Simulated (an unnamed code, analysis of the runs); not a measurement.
# From contact to tunnelling in a linear Cs chain, part 4 of 4

How fast does the current decay across a gap in a linear Cs chain?

unnamed code; DFT PBE, plane waves, PAW; relaxation of a chain's period (the session's first sound run).

So far, conductance of the junction (G₀): step 4 (the open system, stretch of the bond -0.2 Å, k-mesh 1×1×3) 0.998; step 7 (stretch of the bond 0.7 Å, k-mesh 1×1×2) 0.966; step 8 (stretch of the bond 1.2 Å, k-mesh 1×1×2) 0.887; step 9 (stretch of the bond 1.8 Å, k-mesh 1×1×2) 0.731; step 11 (stretch of the bond 2.5 Å, k-mesh 1×1×2) 0.499.

## Step 12: The open system, stretch of the bond 3.3 Å, k-mesh 1×1×2

Level of this step: DFT PBE, plane waves, PAW; transmission of a junction in a chain (unnamed code).

The bond is now opened by 3.3 Å, the other bonds kept.

The cell differs from the one that the last finished run ended in (c 62.078 → 62.878 Å).

input.yaml reads:

```yaml
crystal:
  lattice:
    - [12.0, 0.0, 0.0]
    - [0.0, 12.0, 0.0]
    - [0.0, 0.0, 62.8782313029]
  atoms:
    - { symbol: Cs, position: [0.5, 0.5, 0.0] }
    - { symbol: Cs, position: [0.5, 0.5, 0.078959801] }
    - { symbol: Cs, position: [0.5, 0.5, 0.157919601] }
    - { symbol: Cs, position: [0.5, 0.5, 0.236879402] }
    - { symbol: Cs, position: [0.5, 0.5, 0.315839203] }
    - { symbol: Cs, position: [0.5, 0.5, 0.394799003] }
    - { symbol: Cs, position: [0.5, 0.5, 0.526241196] }
    - { symbol: Cs, position: [0.5, 0.5, 0.605200997] }
    - { symbol: Cs, position: [0.5, 0.5, 0.684160797] }
    - { symbol: Cs, position: [0.5, 0.5, 0.763120598] }
    - { symbol: Cs, position: [0.5, 0.5, 0.842080399] }
    - { symbol: Cs, position: [0.5, 0.5, 0.921040199] }
kpoints:
  mp_grid: { grid: [1, 1, 2] }
scf:
  occupations: { method: fermi_dirac, width: 0.05 }
hamiltonian:
  xc: pbe
output:
  transmission:
    e_range: [-2, 2]
    de: 0.035
    kmesh: [1, 1]
    reduced_basis: true
    leads: [[11, 0]]
  dos: { projected: true, e_range: [-4, 3] }
  write_potential: true
  write_density: true
  volumetric_format: npy
```

Launch:

```bash
$ dft run input.yaml --threads 8 --pin off --max-ram 16384MiB --backend cpu --events-out ev --progress --plain --runs-dir out
```

Numbers of over 12 decimals in the logs are rounded to 6 here.

The program printed:

```text
[...]
Crystal: 12 atoms, lattice volume = 9054.465 Å³
Basis set: ecut = 420 eV, 176923 PW (Γ)
Bands: 66, of which v1, the nominal top of the filled ones, is band 54 counted from 1 (53 counted from 0)
Symmetry: 16 space group operations
[...]
k-points: 2
[...]
basis      : 1265 plane waves across, 79 finite elements along
  points     : 1, standing for a mesh of 1 x 1
[...]
filled         : 1.8 meV over the level at which it is neutral
    channels       : 1.000000e0 a spin
[...]
junction   : crystal 0 to crystal 0, -2.48 to 55.43 Å
    transmission   : 2.580723e-1 a spin
[...]
conductance    : 1.3666e13 S/m² at 300 K (1.3651e13 on every other energy)
[...]
resistance     : 5.4588e-2 Ω µm² beyond half of each lead's own
[key lines of the parts left out:]
SCF converged after 9 iterations
Free energy (F): -68044.582306 eV
Fermi energy:    -1.410865 eV
```

Wall time 6 min (8 threads of Arm Neoverse V2, shared host); peak memory 8.7 GiB; 15 min of CPU time.

Transmission, one spin against energy, zero at the Fermi level:

| energy (eV) | transmission, one spin |
| --- | --- |
| -2.00 | 0 |
| -1.90 | 0 |
| -1.79 | 0 |
| -1.69 | 0 |
| -1.58 | 0 |
| -1.48 | 0 |
| -1.37 | 0 |
| -1.23 | 0 |
| -1.12 | 0 |
| -1.02 | 0 |
| -0.92 | 0 |
| -0.81 | 0 |
| -0.70 | 0 |
| -0.60 | 0 |
| -0.49 | 0.0186 |
| -0.39 | 0.0583 |
| -0.28 | 0.109 |
| -0.18 | 0.168 |
| -0.07 | 0.236 |
| -0.01 | 0.258 |
| 0.07 | 0.257 |
| 0.17 | 0.255 |
| 0.28 | 0.284 |
| 0.38 | 0.339 |
| 0.48 | 0.401 |
| 0.59 | 0.463 |
| 0.69 | 0.530 |
| 0.80 | 0.595 |
| 0.91 | 0.645 |
| 1.01 | 0.665 |
| 1.11 | 0.606 |
| 1.22 | 0.269 |
| 1.29 | 0.539 |
| 1.36 | 0.700 |
| 1.47 | 1.07 |
| 1.57 | 1.38 |
| 1.68 | 1.26 |
| 1.78 | 1.08 |
| 1.89 | 0.589 |
| 1.99 | 0.169 |

The conductance is 0.254 G₀, with 1 channel a spin open in the lead. The conductance is 0.51 times that of the last run that gave one. The lead's Hamiltonian steps by 2.1 meV, which the program lets pass, though it counts in the error estimate.

## Step 13: Transmission between the leads, stretch of the bond 4.2 Å, k-mesh 1×1×2

The bond is now opened by 4.2 Å, the other bonds kept.

The cell differs from the one that the last finished run ended in (c 62.878 → 63.778 Å).

input.yaml, the sections that differ from step 12:

```yaml
crystal:
  lattice:
    - [12.0, 0.0, 0.0]
    - [0.0, 12.0, 0.0]
    - [0.0, 0.0, 63.7782313029]
  atoms:
    - { symbol: Cs, position: [0.5, 0.5, 0.0] }
    - { symbol: Cs, position: [0.5, 0.5, 0.077845567] }
    - { symbol: Cs, position: [0.5, 0.5, 0.155691135] }
    - { symbol: Cs, position: [0.5, 0.5, 0.233536702] }
    - { symbol: Cs, position: [0.5, 0.5, 0.31138227] }
    - { symbol: Cs, position: [0.5, 0.5, 0.389227837] }
    - { symbol: Cs, position: [0.5, 0.5, 0.532926595] }
    - { symbol: Cs, position: [0.5, 0.5, 0.610772163] }
    - { symbol: Cs, position: [0.5, 0.5, 0.68861773] }
    - { symbol: Cs, position: [0.5, 0.5, 0.766463298] }
    - { symbol: Cs, position: [0.5, 0.5, 0.844308865] }
    - { symbol: Cs, position: [0.5, 0.5, 0.922154433] }
# kpoints, scf, hamiltonian, output: as in step 12
```

The program printed:

```text
[...]
Crystal: 12 atoms, lattice volume = 9184.065 Å³
Basis set: ecut = 420 eV, 179453 PW (Γ)
Bands: 66, of which v1, the nominal top of the filled ones, is band 54 counted from 1 (53 counted from 0)
Symmetry: 16 space group operations
[...]
k-points: 2
[...]
basis      : 1265 plane waves across, 80 finite elements along
  points     : 1, standing for a mesh of 1 x 1
[...]
filled         : 2.0 meV over the level at which it is neutral
    channels       : 1.000000e0 a spin
[...]
junction   : crystal 0 to crystal 0, -2.48 to 56.33 Å
    transmission   : 9.272669e-2 a spin
[...]
conductance    : 4.9005e12 S/m² at 300 K (4.8945e12 on every other energy)
[...]
resistance     : 1.8548e-1 Ω µm² beyond half of each lead's own
[key lines of the parts left out:]
SCF converged after 9 iterations
Free energy (F): -68044.566239 eV
Fermi energy:    -1.414643 eV
```

Elapsed: 6.1 min, on 8 threads; peak memory 8.8 GiB; 15 min of CPU time.

The conductance is 0.0911 G₀, with 1 channel a spin open in the lead. The conductance is 0.36 times that of the last run that gave one. The lead's Hamiltonian steps by 2.3 meV, which the program lets pass, though it counts in the error estimate.

## Step 14: Comparing the runs

Times are for 8 threads of Arm Neoverse V2, shared host. The series side by side:

```
no.  stretch of the bond (Å)  conductance at 300 K (G₀)     time  memory (GiB)
  1                     -0.2                     0.9982  5.4 min           8.2
  2                      0.3                     0.9946  4.8 min           8.3
  3                      0.7                     0.9656    5 min           8.3
  4                      1.2                     0.8867  5.5 min           8.5
  5                      1.8                     0.7307  5.6 min           8.6
  6                      2.5                     0.4989  5.6 min           8.6
  7                      3.3                     0.2540    6 min           8.7
  8                      4.2                    0.09108  6.1 min           8.8
```

The runs together. Transmission against energy, zero at the Fermi level:

```
energy (eV)   -0.2    0.3    1.2    1.8     3.3      4.2
     -2.000      0      0      0      0       0        0
     -1.790      0      0      0      0       0        0
     -1.615      0      0      0      0       0        0
     -1.405      0      0      0      0       0        0
     -1.195      0      0      0      0       0        0
     -0.985      0      0      0      0       0        0
     -0.810      0      0      0      0       0        0
     -0.600      0      0      0      0       0        0
     -0.390  0.989  0.970  0.594  0.339  0.0583   0.0166
     -0.215  0.996  0.989  0.798  0.581   0.146   0.0462
     -0.005  0.998  0.995  0.889  0.735   0.258   0.0927
      0.205  0.998  0.995  0.890  0.735   0.261   0.0975
      0.415  0.999  0.997  0.929  0.815   0.360    0.152
      0.590  0.999  0.998  0.952  0.869   0.463    0.222
      0.800  1.000  0.999  0.970  0.916   0.595    0.339
      0.870  1.000  0.999  0.973  0.924   0.631    0.378
      0.905  1.000  0.999  0.974  0.926   0.645    0.396
      0.940  1.000  0.999  0.973  0.927   0.655    0.411
      1.010  1.000  0.999  0.970  0.921   0.665    0.433
      1.185  0.992  0.981  0.759  0.601   0.339    0.213
      1.255   2.31   2.02  0.537  0.150  0.0139  0.00473
      1.395   1.97   1.93   1.36   1.08   0.922    0.995
      1.605   2.96   2.93   2.34   1.95    1.36     1.23
      1.745   3.89   3.79   2.58   1.96    1.17     1.09
      1.815   3.92   3.84   2.55   1.82   0.955    0.914
```

## Step 15: The trend

This step: exponential fit of the tunnelling conductance (analysis of the runs above).

A straight line through the logarithm tests for exponential decay.

The conductance of the junction by stretch of one bond:

| stretch of one bond (Å) | conductance of the junction (G₀) |
| --- | --- |
| 1.800 | 0.731 |
| 2.500 | 0.499 |
| 3.300 | 0.254 |
| 4.200 | 0.0911 |

Least-squares line through the logarithm of the conductance of the junction (ln values against stretch of one bond). The fit:

| slope | intercept | r.m.s. residual | points |
| --- | --- | --- | --- |
| -0.8726 | 1.38 | 0.1177 | 4 |

By hand, from the two widest gaps: β = ln(0.254 / 0.0911) / 0.9 Å = 1.14 per Å. With G ∝ exp(−2κd), κ = 0.570 Å⁻¹, and a flat barrier of ħ²κ²/2m = 3.81 eV·Å² × κ² = 1.24 eV would give it.

## Step 16: The same system on other settings: output.transmission.temperature = 77.0

This step: DFT PBE, plane waves, PAW; transmission of a junction in a chain; changed: output.transmission.temperature = 77.0 (unnamed code).

The atoms of the transmission run (1.2 Å) are kept and the input is varied, to see whether the result depends on it.

input.yaml reads:

```yaml
crystal:
  lattice:
    - [12.0, 0.0, 0.0]
    - [0.0, 12.0, 0.0]
    - [0.0, 0.0, 60.7782313029]
  atoms:
    - { symbol: Cs, position: [0.5, 0.5, 0.0] }
    - { symbol: Cs, position: [0.5, 0.5, 0.081688007] }
    - { symbol: Cs, position: [0.5, 0.5, 0.163376015] }
    - { symbol: Cs, position: [0.5, 0.5, 0.245064022] }
    - { symbol: Cs, position: [0.5, 0.5, 0.32675203] }
    - { symbol: Cs, position: [0.5, 0.5, 0.408440037] }
    - { symbol: Cs, position: [0.5, 0.5, 0.509871956] }
    - { symbol: Cs, position: [0.5, 0.5, 0.591559963] }
    - { symbol: Cs, position: [0.5, 0.5, 0.67324797] }
    - { symbol: Cs, position: [0.5, 0.5, 0.754935978] }
    - { symbol: Cs, position: [0.5, 0.5, 0.836623985] }
    - { symbol: Cs, position: [0.5, 0.5, 0.918311993] }
kpoints:
  mp_grid: { grid: [1, 1, 2] }
scf:
  occupations: { method: fermi_dirac, width: 0.05 }
hamiltonian:
  xc: pbe
output:
  transmission:
    e_range: [-2, 2]
    de: 0.035
    kmesh: [1, 1]
    reduced_basis: true
    leads: [[11, 0]]
    temperature: 77.0
  dos: { projected: true, e_range: [-4, 3] }
  write_potential: true
  write_density: true
  volumetric_format: npy
```

The program printed:

```text
[...]
Crystal: 12 atoms, lattice volume = 8752.065 Å³
Basis set: ecut = 420 eV, 171003 PW (Γ)
Bands: 66, of which v1, the nominal top of the filled ones, is band 54 counted from 1 (53 counted from 0)
Symmetry: 16 space group operations
[...]
k-points: 2
[...]
SCF iter   1: F=—  HF=-68044.675999 eV  |F-HF|=—  |Δ(HF+E_count)|=         —  Δρ=2.10e-4  dr2=7.23e-2  ethr=1.77e-3  ⟨swp⟩=16.5  Hψ=733  notcnv=0
[...]
SCF iter   8: F=-68044.712866 eV  HF=-68044.712866 eV  |F-HF|=3.91e-9  |Δ(HF+E_count)|=   1.09e-8  Δρ=2.29e-7  dr2=1.45e-8  ethr=9.26e-11  ⟨swp⟩=3.0  Hψ=330  notcnv=0
[...]
SCF 1 converged in 8 iterations: F = -68044.712866 eV  dr2 = 1.45e-8
[...]
transmission: 76 of 456 steps passed
transmission: 152 of 456 steps passed
[...]
transmission: 456 of 456 steps passed
[...]
SCF converged after 8 iterations
Free energy (F): -68044.712866 eV
[...]
Internal energy: -68044.609710 eV  (E = F + TS)
E sigma→0 (E₀):  -68044.661288 eV
Entropy (-TS):   -0.103156 eV (-8.596 meV/atom)
Fermi energy:    -1.397945 eV
[...]
--- Band table (eV) ---
  k-point 0: bands = [... 50 lower, -1.8586, -1.7091, -1.6672, -1.4184, -1.3829, -1.0540, -1.0176, -0.6322, ... 8 higher]
  k-point 1: bands = [... 50 lower, -1.8182, -1.7751, -1.5743, -1.5363, -1.2463, -1.2065, -0.8476, -0.8176, ... 8 higher]
--- Transmission ---
  basis      : 1265 plane waves across, 76 finite elements along
  points     : 1, standing for a mesh of 1 x 1
[...]
channels       : 1.000000e0 a spin
    conductance    : none, the energies end too early or step too widely for 77 K: set another output.transmission.e_range or a lower de, or, where they end at an eighth of basis.ecutwfc, a higher one
  junction   : crystal 0 to crystal 0, -2.48 to 53.33 Å
    transmission   : 8.889215e-1 a spin
[...]
```

It took 13 min on 8 threads; peak memory 8.5 GiB; 33 min of CPU time.

Numbers from this step:

```yaml
energy_at_zero_smearing: -68044.6613 eV
transmission_at_the_energy_nearest_the_fermi_level_one_spin: 0.8889
step_of_the_lead_s_hamiltonian: 0.9 meV
```

The transmission, one spin by energy, zero at the Fermi level:

energy (eV), transmission, one spin and a bar:
```
   -2.000       0.00 
   -1.895       0.00 
   -1.790       0.00 
   -1.685       0.00 
   -1.615       0.00 
   -1.510       0.00 
   -1.405       0.00 
   -1.300       0.00 
   -1.195       0.00 
   -1.090       0.00 
   -0.985       0.00 
   -0.915       0.00 
   -0.810       0.00 
   -0.705       0.00 
   -0.600       0.00 
   -0.495       0.32 ####
   -0.390       0.59 #######
   -0.285       0.74 ########
   -0.215       0.80 #########
   -0.110       0.86 ##########
   -0.005       0.89 ##########
    0.100       0.89 ##########
    0.205       0.89 ##########
    0.310       0.91 ##########
    0.415       0.93 ###########
    0.485       0.94 ###########
    0.590       0.95 ###########
    0.695       0.96 ###########
    0.800       0.97 ###########
    0.905       0.97 ###########
    1.010       0.97 ###########
    1.115       0.94 ###########
    1.185       0.76 #########
    1.290       0.46 #####
    1.395       1.36 ################
    1.500       1.93 ######################
    1.605       2.34 ###########################
    1.710       2.45 ############################
    1.780       2.61 ##############################
    1.815       2.55 #############################
    1.885       2.15 #########################
```

It took 13 min against 5.5 min for the run it varies; the program gives no conductance for this window, step and temperature, so that result is lost.

The transmission at the energy nearest the Fermi level, one spin, channels at the energy nearest the Fermi level, one spin and step of the lead's Hamiltonian stay within 0.2 % plus 0.001 of the run it varies.

## Step 17: Results

```json
{"conductance, bond stretched by -0.2 Å": "0.998 G₀", "conductance, bond stretched by 0.3 Å": "0.995 G₀", "conductance, bond stretched by 0.7 Å": "0.966 G₀", "conductance, bond stretched by 1.2 Å": "0.887 G₀", "conductance, bond stretched by 1.8 Å": "0.731 G₀", "conductance, bond stretched by 2.5 Å": "0.499 G₀", "conductance, bond stretched by 3.3 Å": "0.254 G₀", "conductance, bond stretched by 4.2 Å": "0.0911 G₀", "mean slope of −ln G over the 4 widest gaps": "0.87 per Å, one decade in 2.64 Å"}
```

In words: The conductance falls from 0.998 G₀ to 0.0911 G₀ as the bond goes from -0.2 to 4.2 Å of stretch. The fit over the 4 widest gaps begins near contact or bends, so its slope of 0.87 per Å is a mean and no vacuum decay constant. The other bonds were kept at the relaxed length, so the jump to contact of a real chain is absent. Transport is coherent and elastic here: the atoms are frozen, so scattering by vibrations plays no part. Spin-orbit coupling is left out, which matters for the bands of heavy atoms. The lead's cell of one atom keeps the chain straight and evenly spaced; a zigzag or dimerised form may lie lower.

[Logs are printed without paths, hosts, clocks, repeated set-up lines and the standing remarks that a program may print on its own settings, such as how far it seeks lower states.]

[Hosts, paths, dates, database ids (printed as entryN), source tags and the programs' standing remarks are cut or masked in the printed files.]
